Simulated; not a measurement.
# Dielectric response of LiBr (001) films, part 2 of 5

Wanted: ε of rocksalt LiBr (001) by finite fields on slabs, and the band edges against the vacuum where run.

Plane-wave DFT, PBE, built-in PAW (set soft_1); PAW set soft_1 (the session's first sound run).

So far, gap on the k-mesh (eV): step 2 (relaxation, 6 atoms, units 3) 4.82.

## (3) The relaxed film, single point, 6 atoms, units 3

The film was relaxed beforehand; a single point on the relaxed positions gives its levels and potential.

Contents of input.yaml:

```yaml
crystal:
  lattice:
    - [3.8890873, 0.0, 0.0]
    - [0.0, 3.8890873, 0.0]
    - [0.0, 0.0, 23.5]
  atoms:
    - { symbol: Li, position: [0.5, 0.5, 0.3890275813] }
    - { symbol: Br, position: [0.0, 0.0, 0.3803726073] }
    - { symbol: Li, position: [0.0, 0.0, 0.4999999653] }
    - { symbol: Br, position: [0.5, 0.5, 0.5000000067] }
    - { symbol: Li, position: [0.5, 0.5, 0.6109724252] }
    - { symbol: Br, position: [0.0, 0.0, 0.6196274141] }
kpoints:
  mp_grid: { grid: [8, 8, 1] }
hamiltonian:
  xc: pbe
  pseudopotentials: { kind: paw, paw: { folder: soft_1 } }
scf:
  occupations: { method: fixed }
  convergence: { dr2_threshold: 1.0e-09 }
efield:
  axis: 3
  dipole_correction: true
  ramp_position: 0.97
  ramp_width: 0.06
output:
  eigenvalues: true
  write_potential: true
  write_density: true
  volumetric_format: npy
```

On the command line:

```bash
$ dft run input.yaml --threads 4 --pin off --max-ram 8192MiB --backend cpu --events-out ev --progress --plain --runs-dir out
```

Numbers of over 12 decimals in the logs are rounded to 6 here.

Output:

```text
[...]
Crystal: 6 atoms, lattice volume = 355.438 Å³
Basis set: ecut = 420 eV, 7015 PW (Γ)
Bands: 21, of which v1, the nominal top of the filled ones, is band 15 counted from 1 (14 counted from 0)
Symmetry: 8 space group operations
k-points: 15 of 64
[...]
SCF iter   1: F=—  HF=-8972.998652 eV  |F-HF|=—  |Δ(HF+E_count)|=         —  Δρ=1.05e-2  dr2=1.07e0  ethr=3.10e-3  p=-0.000 e·Å  D=-1.26e-12 V/Å  ΔV_dip=0.00 eV  dr2_dipole=1.77e-9  V_vac-E_F(+/−)=8.78/8.78 eV  ⟨swp⟩=5.3  Hψ=1445  notcnv=0  defer=48
[...]
SCF iter   9: F=-8972.729194 eV  HF=-8972.729194 eV  |F-HF|=5.11e-10  |Δ(HF+E_count)|=   1.55e-9  Δρ=2.13e-7  dr2=6.01e-10  ethr=3.33e-12  p=-0.000 e·Å  D=-3.75e-6 V/Å  ΔV_dip=0.00 eV  dr2_dipole=1.78e-10  V_vac-E_F(+/−)=6.60/6.60 eV  ⟨swp⟩=20.9  Hψ=1897  notcnv=0
SCF 1 converged in 9 iterations: F = -8972.729194 eV  dr2 = 6.01e-10
[...]
WARN: The output density's exchange-correlation potential varies sharply where the density is thin. Do not read a vacuum level from v_tot or v_xc, or from such a field of the output density. On a cell that repeats whose density bears no net charge and no dipole along the vacuum's axis use v_es (v_loc + v_h of the components); under efield.dipole_correction with no amplitude use v_es + v_field, which holds any externa [...]
SCF converged after 9 iterations
Free energy (F): -8972.729194 eV
[...]
Internal energy: -8972.729194 eV  (E = F + TS)
E sigma→0 (E₀):  -8972.729194 eV
Fermi energy:    -3.560411 eV
Dipole field:    D = 0.000010 V/Å  (p = 0.000019 e·Å, saw-weighted, corrected)
Work function:   Φ+ = 6.6045 eV   Φ− = 6.6047 eV
[...]
--- Band table (eV; the first three rows and the last of 15) ---
  k-point 0: bands = [... 11 lower, -3.9125, -3.8961, -3.6665, -3.6665, 1.2630, 1.8055, 2.8957, 3.0191, ... 2 higher]
  k-point 1: bands = [... 11 lower, -3.9535, -3.8650, -3.7667, -3.6431, 1.5800, 1.9264, 2.9959, 3.1650, ... 2 higher]
  k-point 2: bands = [... 11 lower, -4.0801, -3.8487, -3.7451, -3.5945, 2.1354, 2.2426, 2.8575, 3.4888, ... 2 higher]
  k-point 14: bands = [... 11 lower, -4.9574, -4.9574, -4.1001, -4.0894, 2.7642, 3.1290, 3.2940, 3.9638, ... 2 higher]
```

Wall time 4.2 s (4 threads of Arm Neoverse V1, shared host); peak memory 0.57 GiB.

This step gave:

| Item | Value |
| --- | --- |
| dipole along the normal | 1.91e-5 e·Å |
| ionisation energy, upper face | 6.604 eV |

Running mean over 2.75 Å of the planar mean; the ramp of the sawtooth is left out. The electron's electrostatic potential energy less the highest filled level by z:

| z (Å) | electron's electrostatic potential energy less the highest filled level (eV) |
| --- | --- |
| 3.0 | 6.60 |
| 3.5 | 6.60 |
| 4.0 | 6.60 |
| 4.5 | 6.60 |
| 5.0 | 6.60 |
| 5.5 | 6.59 |
| 6.0 | 6.56 |
| 6.5 | 6.40 |
| 7.0 | 5.69 |
| 7.5 | 3.74 |
| 8.0 | 1.30 |
| 8.5 | 0.0424 |
| 9.0 | -0.277 |
| 9.5 | -0.352 |
| 10.0 | -0.366 |
| 10.5 | -0.458 |
| 11.0 | -0.510 |
| 11.5 | -0.543 |
| 12.0 | -0.543 |
| 12.5 | -0.509 |
| 13.0 | -0.458 |
| 13.5 | -0.366 |
| 14.0 | -0.352 |
| 14.5 | -0.277 |
| 15.0 | 0.0425 |
| 15.5 | 1.30 |
| 16.0 | 3.74 |
| 16.5 | 5.69 |
| 17.0 | 6.40 |
| 17.5 | 6.56 |
| 18.0 | 6.59 |
| 18.5 | 6.60 |
| 19.0 | 6.60 |
| 19.5 | 6.60 |
| 20.0 | 6.60 |
| 20.5 | 6.60 |

The gap is 4.82 eV, with the valence edge 6.60 eV and the conduction edge 1.78 eV under the upper vacuum level.

## (4) Atoms held, 6 atoms, units 3, field 0.05 V/Å

A sawtooth potential applies the field, turning back in the middle of the vacuum. With the dipole correction the typed value is the field outside the slab. The induced dipole is small, so the SCF threshold is tight.

Edit input.yaml of step 3 so:

```diff
@@ -19,3 +19,3 @@
   occupations: { method: fixed }
-  convergence: { dr2_threshold: 1.0e-09 }
+  convergence: { dr2_threshold: 1.0e-10 }
 efield:
@@ -25,4 +25,4 @@
   ramp_width: 0.06
+  amplitude: 0.05
 output:
-  eigenvalues: true
   write_potential: true
```

Output:

```text
[...]
Crystal: 6 atoms, lattice volume = 355.438 Å³
Basis set: ecut = 420 eV, 7015 PW (Γ)
Bands: 21, of which v1, the nominal top of the filled ones, is band 15 counted from 1 (14 counted from 0)
Symmetry: 8 space group operations
k-points: 15 of 64
[...]
SCF iter   1: F=—  HF=-8972.999421 eV  |F-HF|=—  |Δ(HF+E_count)|=         —  Δρ=1.05e-2  dr2=1.07e0  ethr=3.10e-3  p=0.035 e·Å  D=1.76e-2 V/Å  ΔV_dip=-0.41 eV  dr2_dipole=1.80e-4  V_vac-E_F(+/−)=9.10/8.43 eV  ⟨swp⟩=5.3  Hψ=1446  notcnv=0  defer=49
[...]
SCF iter  10: F=-8972.729840 eV  HF=-8972.729840 eV  |F-HF|=1.09e-11  |Δ(HF+E_count)|=   2.23e-9  Δρ=1.21e-7  dr2=7.72e-11  ethr=1.00e-12  p=0.026 e·Å  D=1.31e-2 V/Å  ΔV_dip=-0.31 eV  dr2_dipole=4.05e-15  V_vac-E_F(+/−)=6.94/6.17 eV  ⟨swp⟩=13.1  Hψ=1899  notcnv=0
the search or the solves at the SCF's close seem to have found levels that the self-consistency loop had missed (the run counts 1). By its estimate they hold under 1e-12 electrons; where the run keeps them, the occupations were computed again with them
SCF 1 converged in 10 iterations: F = -8972.729840 eV  dr2 = 7.72e-11
[...]
SCF converged after 10 iterations
[...]
Free energy (F): -8972.729840 eV
[...]
Internal energy: -8972.729840 eV  (E = F + TS)
E sigma→0 (E₀):  -8972.729840 eV
Fermi energy:    -3.525699 eV
Dipole field:    D = 0.013146 V/Å  (p = 0.025823 e·Å, saw-weighted, corrected)
Work function:   not extracted (applied field tilts the vacuum); planar V_es + V_field profile in the machine report
[...]
--- Band table (eV; the first three rows and the last of 15) ---
  k-point 0: bands = [... 11 lower, -3.9169, -3.8947, -3.6617, -3.6617, 1.2544, 1.8089, 2.8367, 3.0050, ... 2 higher]
  k-point 1: bands = [... 11 lower, -3.9508, -3.8700, -3.7649, -3.6377, 1.5659, 1.9354, 2.9591, 3.1289, ... 2 higher]
  k-point 2: bands = [... 11 lower, -4.0814, -3.8460, -3.7530, -3.5862, 2.1007, 2.2727, 2.8571, 3.4212, ... 2 higher]
  k-point 14: bands = [... 11 lower, -4.9553, -4.9553, -4.1362, -4.0535, 2.7581, 3.1345, 3.2937, 3.9628, ... 2 higher]
```

The job ended after 4.3 s (4 threads; peak memory 0.55 GiB; 17 s of CPU time).

Numbers from this step:

- gap on the k-mesh: 4.780 eV
- dipole along the normal: 0.02582 e·Å

The dipole is 0.0258 e·Å, and the gap on the mesh 4.780 eV.

## (5) Atoms held, 6 atoms, units 3, field -0.05 V/Å

Edit input.yaml of step 4 so:

```diff
@@ -25,3 +25,3 @@
   ramp_width: 0.06
-  amplitude: 0.05
+  amplitude: -0.05
 output:
```

Output:

```text
[...]
Crystal: 6 atoms, lattice volume = 355.438 Å³
Basis set: ecut = 420 eV, 7015 PW (Γ)
Bands: 21, of which v1, the nominal top of the filled ones, is band 15 counted from 1 (14 counted from 0)
Symmetry: 8 space group operations
k-points: 15 of 64
[...]
k-point 0: bands = [... 11 lower, -3.9169, -3.8947, -3.6617, -3.6617, 1.2544, 1.8089, 2.8367, 3.0050, ... 2 higher]
  k-point 1: bands = [... 11 lower, -3.9508, -3.8700, -3.7649, -3.6377, 1.5659, 1.9354, 2.9591, 3.1289, ... 2 higher]
  k-point 2: bands = [... 11 lower, -4.0814, -3.8460, -3.7530, -3.5862, 2.1007, 2.2727, 2.8571, 3.4213, ... 2 higher]
  k-point 14: bands = [... 11 lower, -4.9553, -4.9553, -4.1362, -4.0535, 2.7581, 3.1345, 3.2937, 3.9628, ... 2 higher]
[key lines of the parts left out:]
SCF converged after 10 iterations
Free energy (F): -8972.729840 eV
Fermi energy:    -3.525703 eV
Dipole field:    D = -0.013147 V/Å  (p = -0.025824 e·Å, saw-weighted, corrected)
```

It took 4.4 s on 4 threads; peak memory 0.55 GiB; 17 s of CPU time.

The dipole is -0.0258 e·Å, and the gap on the mesh 4.780 eV.

## (6) Response with the atoms held, 6 atoms, units 3

This step: plane-wave DFT, PBE, built-in PAW (set soft_1); response to a field along the normal, atoms held; PAW set soft_1.

The two fields give this film's response with the atoms held: the electronic part.

Numbers from this step:

```
equivalent conductor thickness p/(ε₀AE) : 6.179 Å
distance between the outer atoms        : 5.622 Å
thickness                               : 8.25 Å
```

Local field over the applied field, running mean. From the potentials at -0.05 and 0.05 V/Å; running mean over 2.75 Å, taken twice. Table of local field over applied field by z:

z (Å), local field over applied field and a bar from the least value:
```
        4      0.998 ##############################
        5      0.984 #############################
        6      0.913 ##########################
        7      0.743 ###################
        8      0.517 ##########
        9      0.350 ###
       10      0.290 
       11      0.291 
       12      0.294 
       13      0.288 
       14      0.308 #
       15      0.421 ######
       16      0.630 ##############
       17      0.840 #######################
       18      0.960 ############################
       19      0.994 ##############################
```

The induced electron density oscillates, so the rows of the table below give means over windows of 1 Å about each position, cut where the curve ends. Its maxima inside the range that stand out by 2 % of the span (Å: e/Å³ per V/Å): 7.9: 0.00347, 10.9: 0.00151, 13.7: 0.00176. Its minima: 9.8: -0.00176, 12.6: -0.00151, 15.6: -0.00347.

Electrons, planar mean, per unit field. The induced electron density by z; means over each step:

| z (Å) | induced electron density (e/Å³ per V/Å) |
| --- | --- |
| 4 | 2.9e-6 |
| 5 | 2.2e-5 |
| 6 | 2.1e-4 |
| 7 | 0.00135 |
| 8 | 0.00283 |
| 9 | -6.5e-5 |
| 10 | -0.00108 |
| 11 | 0.00111 |
| 12 | -5.3e-4 |
| 13 | -2.8e-4 |
| 14 | 0.00110 |
| 15 | -0.00150 |
| 16 | -0.00253 |
| 17 | -5.6e-4 |
| 18 | -6.9e-5 |
| 19 | -6.5e-6 |

By hand: between -0.05 and 0.05 V/Å the dipole changes by 0.05165 e·Å, a slope of 0.5165 e·Å²/V. A perfect conductor of thickness t has p = ε₀AEt, so t = 180.95 × 0.5165 / 15.125 = 6.18 Å (e/ε₀ = 180.95 V·Å, A in Å²).

The induced dipole is that of a conductor 6.18 Å thick.

## (7) Field on, atoms free, 6 atoms, field 0.05 V/Å

This step: plane-wave DFT, PBE, built-in PAW (set soft_1); PAW set soft_1.

Now the atoms may follow the field. A weak field makes forces of meV/Å to tens of meV/Å, so the force tolerance is set well below the usual one.

Edit input.yaml of step 5 so:

```diff
@@ -25,3 +25,6 @@
   ramp_width: 0.06
-  amplitude: -0.05
+  amplitude: 0.05
+relax:
+  f_tol: 0.0006
+  max_steps: 70
 output:
```

Output:

```text
[...]
Crystal: 6 atoms, lattice volume = 355.438 Å³
Basis set: ecut = 420 eV, 7015 PW (Γ), exchange–correlation on 54×54×320 points (8 copies of the dense FFT grid, shifted against one another)
Bands: 21, of which v1, the nominal top of the filled ones, is band 15 counted from 1 (14 counted from 0)
Symmetry: 8 space group operations
k-points: 15 of 64
[...]
SCF iter   1: F=—  HF=-8972.999465 eV  |F-HF|=—  |Δ(HF+E_count)|=         —  Δρ=1.05e-2  dr2=1.07e0  ethr=3.10e-3  p=0.035 e·Å  D=1.76e-2 V/Å  ΔV_dip=-0.41 eV  dr2_dipole=1.80e-4  V_vac-E_F(+/−)=9.10/8.43 eV  ⟨swp⟩=5.3  Hψ=1446  notcnv=0  defer=49
[...]
SCF iter  10: F=-8972.729885 eV  HF=-8972.729885 eV  |F-HF|=1.11e-10  |Δ(HF+E_count)|=   2.64e-9  Δρ=1.27e-7  dr2=8.84e-11  ethr=1.00e-12  p=0.026 e·Å  D=1.31e-2 V/Å  ΔV_dip=-0.31 eV  dr2_dipole=4.17e-14  V_vac-E_F(+/−)=6.94/6.17 eV  ⟨swp⟩=5.5  Hψ=1680  notcnv=0
SCF 1 converged in 10 iterations: F = -8972.729885 eV  dr2 = 8.84e-11
[...]
relax step   1: F+E_penalty+E_count = -8972.72988544 eV  Δ(F+E_penalty+E_count) = +0.000e0 eV  max|allowed force component| = 1.828e-2 eV/Å  Δτ_max = 0.0000 Å  (10 SCF iters, accepted)
[...]
SCF iter   7: F=-8972.729622 eV  HF=-8972.729622 eV  |F-HF|=2.49e-10  |Δ(HF+E_count)|=   1.75e-9  Δρ=1.93e-7  dr2=7.19e-11  ethr=1.00e-12  p=0.044 e·Å  D=2.22e-2 V/Å  ΔV_dip=-0.52 eV  dr2_dipole=2.06e-14  V_vac-E_F(+/−)=6.84/6.29 eV  ⟨swp⟩=7.5  Hψ=1657  notcnv=0
SCF 2 converged in 7 iterations: F = -8972.729622 eV  dr2 = 7.19e-11
[...]
relax step   2: F+E_penalty+E_count = -8972.72962161 eV  Δ(F+E_penalty+E_count) = +2.638e-4 eV  max|allowed force component| = 2.990e-2 eV/Å  Δτ_max = 0.0156 Å  (7 SCF iters, rejected (line search))
SCF iter   1: F=—  HF=-8972.730360 eV  |F-HF|=—  |Δ(HF+E_count)|=         —  Δρ=1.29e-4  dr2=3.79e-4  ethr=2.21e-5  p=0.044 e·Å  D=2.22e-2 V/Å  ΔV_dip=-0.52 eV  dr2_dipole=1.88e-4  V_vac-E_F(+/−)=6.84/6.29 eV  ⟨swp⟩=3.3  Hψ=742  notcnv=0  defer=60
[...]
SCF iter   7: F=-8972.730089 eV  HF=-8972.730089 eV  |F-HF|=1.98e-10  |Δ(HF+E_count)|=  6.38e-10  Δρ=1.62e-7  dr2=4.76e-11  ethr=1.00e-12  p=0.034 e·Å  D=1.74e-2 V/Å  ΔV_dip=-0.41 eV  dr2_dipole=2.18e-18  V_vac-E_F(+/−)=6.92/6.26 eV  ⟨swp⟩=6.9  Hψ=1540  notcnv=0
SCF 3 converged in 7 iterations: F = -8972.730089 eV  dr2 = 4.76e-11
relax step   3: F+E_penalty+E_count = -8972.73008900 eV  Δ(F+E_penalty+E_count) = -2.036e-4 eV  max|allowed force component| = 5.108e-3 eV/Å  Δτ_max = 0.0053 Å  (7 SCF iters, accepted)
[...]
relax step   4: F+E_penalty+E_count = -8972.73009352 eV  Δ(F+E_penalty+E_count) = -4.519e-6 eV  max|allowed force component| = 9.690e-4 eV/Å  Δτ_max = 0.0010 Å  (6 SCF iters, accepted)
[...]
relax step   5: F+E_penalty+E_count = -8972.73009417 eV  Δ(F+E_penalty+E_count) = -6.504e-7 eV  max|allowed force component| = 5.802e-4 eV/Å  Δτ_max = 0.0005 Å  (4 SCF iters, accepted)
SCF iter   1: F=—  HF=-8972.730210 eV  |F-HF|=—  |Δ(HF+E_count)|=         —  Δρ=5.11e-6  dr2=2.66e-7  ethr=1.48e-8  p=0.034 e·Å  D=1.74e-2 V/Å  ΔV_dip=-0.41 eV  dr2_dipole=1.42e-8  V_vac-E_F(+/−)=6.92/6.26 eV  ⟨swp⟩=2.0  Hψ=700  notcnv=0  defer=38
[...]
SCF iter   5: F=-8972.730094 eV  HF=-8972.730094 eV  |F-HF|=9.28e-11  |Δ(HF+E_count)|=  2.31e-10  Δρ=8.20e-8  dr2=2.19e-11  ethr=1.00e-12  p=0.034 e·Å  D=1.74e-2 V/Å  ΔV_dip=-0.41 eV  dr2_dipole=1.08e-12  V_vac-E_F(+/−)=6.92/6.26 eV  ⟨swp⟩=6.4  Hψ=1410  notcnv=0
SCF 6 converged in 5 iterations: F = -8972.730094 eV  dr2 = 2.19e-11
relax step   6: F+E_penalty+E_count = -8972.73009447 eV  Δ(F+E_penalty+E_count) = -2.947e-7 eV  max|allowed force component| = 1.056e-4 eV/Å  Δτ_max = 0.0006 Å  (5 SCF iters, accepted)
NSCF: frozen V_eff on 15 k-points
[...]
SCF converged after 5 iterations
[...]
Free energy (F): -8972.730094 eV
[...]
Internal energy: -8972.730094 eV  (E = F + TS)
E sigma→0 (E₀):  -8972.730094 eV
Fermi energy:    -3.560262 eV
Dipole field:    D = 0.017399 V/Å  (p = 0.034176 e·Å, saw-weighted, corrected)
Work function:   not extracted (applied field tilts the vacuum); planar V_es + V_field profile in the machine report
[...]
--- Forces (eV/Å), atoms counted from 1 ---
  atom   1  Li    -0.00000000    -0.00000000    -0.00003864
  atom   2  Br     0.00000000     0.00000000     0.00003313
  atom   3  Li     0.00000000     0.00000000     0.00004474
  atom   4  Br    -0.00000000     0.00000000    -0.00010572
  atom   5  Li     0.00000000    -0.00000000     0.00004605
  atom   6  Br     0.00000000    -0.00000000     0.00001955
  max |Σ_I F_I| component: 8.89e-7 eV/Å
--- Band table (eV; the first three rows and the last of 15) ---
  k-point 0: bands = [... 11 lower, -3.9126, -3.8961, -3.6666, -3.6666, 1.2605, 1.8047, 2.8640, 3.0107, ... 2 higher]
  k-point 1: bands = [... 11 lower, -3.9536, -3.8651, -3.7667, -3.6432, 1.5761, 1.9271, 2.9765, 3.1447, ... 2 higher]
  k-point 2: bands = [... 11 lower, -4.0803, -3.8487, -3.7452, -3.5946, 2.1259, 2.2494, 2.8565, 3.4546, ... 2 higher]
  k-point 14: bands = [... 11 lower, -4.9576, -4.9576, -4.1001, -4.0895, 2.7634, 3.1292, 3.2933, 3.9636, ... 2 higher]
--- Relaxed structure (6 steps of the walk, 5 accepted, 0 SCFs on fresh bases) ---
  F+E_penalty+E_count = -8972.73009447 eV   max|allowed force component| = 1.056e-4 eV/Å
  atoms:
    - { symbol: Li, position: [0.5, 0.5, 0.389130] }
    - { symbol: Br, position: [-2.8150307001578537e-19, 0.0, 0.380133] }
    - { symbol: Li, position: [3.4588797467486224e-19, 0.0, 0.500295] }
    - { symbol: Br, position: [0.5, 0.5, 0.499931] }
    - { symbol: Li, position: [0.5, 0.5, 0.611103] }
    - { symbol: Br, position: [-2.5770998903712924e-19, 0.0, 0.619408] }
```

Run time: 13 s. Hardware: 4 threads; peak memory 0.55 GiB; 49 s of CPU time.

Step by step:

| step | energy less that of the first step (eV) | largest force component (eV/Å) |
| --- | --- | --- |
| 1 | 0.0000 | 0.0183 |
| 2 | 0.0003 | 0.0299 |
| 3 | -0.0002 | 0.0051 |
| 4 | -0.0002 | 0.0010 |
| 5 | -0.0002 | 0.0006 |
| 6 | -0.0002 | 0.0001 |

Relaxation step 2 was tried and not accepted.

Forces are held to the 8 operations that the run works with; a distortion that breaks them can't arise in this run.

Final coordinates:

```cif
data_structure
_symmetry_space_group_name_H-M 'P 1'
_symmetry_Int_Tables_number 1
_cell_length_a 3.8891
_cell_length_b 3.8891
_cell_length_c 23.5000
_cell_angle_alpha 90.000
_cell_angle_beta 90.000
_cell_angle_gamma 90.000
_cell_volume 355.44
loop_
_atom_site_label
_atom_site_type_symbol
_atom_site_fract_x
_atom_site_fract_y
_atom_site_fract_z
_atom_site_occupancy
Li1 Li 0.50000 0.50000 0.38913 1
Br2 Br 0.00000 0.00000 0.38013 1
Li3 Li 0.00000 0.00000 0.50029 1
Br4 Br 0.50000 0.50000 0.49993 1
Li5 Li 0.50000 0.50000 0.61110 1
Br6 Br 0.00000 0.00000 0.61941 1
```

Numbers from this step:

```
gap on the k-mesh       : 4.821 eV
dipole along the normal : 0.03418 e·Å
```

The relaxation took 6 steps and lowered the energy by 2.1e-4 eV; the largest force on the free atoms ends at 1.1e-4 eV/Å.

The dipole is 0.0342 e·Å, and the gap on the mesh 4.821 eV.

## (8) Field on, atoms free, 6 atoms, field -0.05 V/Å

The opposite sign, again from the field-free geometry; the difference of the two cancels what relaxes without a field.

Edit input.yaml of step 7 so:

```diff
@@ -25,3 +25,3 @@
   ramp_width: 0.06
-  amplitude: 0.05
+  amplitude: -0.05
 relax:
```

Output:

```text
[...]
Crystal: 6 atoms, lattice volume = 355.438 Å³
Basis set: ecut = 420 eV, 7015 PW (Γ), exchange–correlation on 54×54×320 points (8 copies of the dense FFT grid, shifted against one another)
Bands: 21, of which v1, the nominal top of the filled ones, is band 15 counted from 1 (14 counted from 0)
Symmetry: 8 space group operations
k-points: 15 of 64
[...]
F+E_penalty+E_count = -8972.73009446 eV   max|allowed force component| = 2.107e-4 eV/Å
  atoms:
    - { symbol: Li, position: [0.5, 0.5, 0.388893] }
    - { symbol: Br, position: [2.583036997567506e-19, 0.0, 0.380593] }
    - { symbol: Li, position: [-3.460405778091192e-19, 0.0, 0.499705] }
    - { symbol: Br, position: [0.5, 0.5, 0.500070] }
    - { symbol: Li, position: [0.5, 0.5, 0.610871] }
    - { symbol: Br, position: [2.8223383781465824e-19, 0.0, 0.619868] }
[key lines of the parts left out:]
SCF converged after 6 iterations
Free energy (F): -8972.730094 eV
Fermi energy:    -3.560275 eV
Dipole field:    D = -0.017423 V/Å  (p = -0.034224 e·Å, saw-weighted, corrected)
```

It took 11 s on 4 threads; peak memory 0.55 GiB; 43 s of CPU time.

The steps of the relaxation:

| step | energy less that of the first step (eV) | largest force component (eV/Å) |
| --- | --- | --- |
| 1 | 0.0000 | 0.0183 |
| 2 | 0.0003 | 0.0299 |
| 3 | -0.0002 | 0.0024 |
| 4 | -0.0002 | 0.0012 |
| 5 | -0.0002 | 0.0002 |

Relaxation step 2 was tried and not accepted.

The run keeps the 8 symmetry operations that it works with, so distortions that break them were not tested.

The relaxed structure:

```xyz
6
Lattice="3.8891 0.0000 0.0000 0.0000 3.8891 0.0000 0.0000 0.0000 23.5000" Properties=species:S:1:pos:R:3
Li    1.9445    1.9445    9.1390
Br    0.0000    0.0000    8.9439
Li    0.0000    0.0000   11.7431
Br    1.9445    1.9445   11.7517
Li    1.9445    1.9445   14.3555
Br    0.0000    0.0000   14.5669
```

The relaxation took 5 steps and lowered the energy by 2.1e-4 eV; the largest force on the free atoms ends at 2.1e-4 eV/Å.

The dipole is -0.0342 e·Å, and the gap on the mesh 4.821 eV.

[end of part 2 of 5]

[Logs are printed without paths, hosts, clocks, repeated set-up lines and the standing remarks that a program may print on its own settings, such as how far it seeks lower states.]

[Hosts, paths, dates, database ids (printed as entryN), source tags and the programs' standing remarks are cut or masked in the printed files.]

[Maps of the electrostatic potential energy from the program leave out the sawtooth potential of an applied field or a dipole correction, so their vacuum need not be flat; planar profiles and work functions include it.]
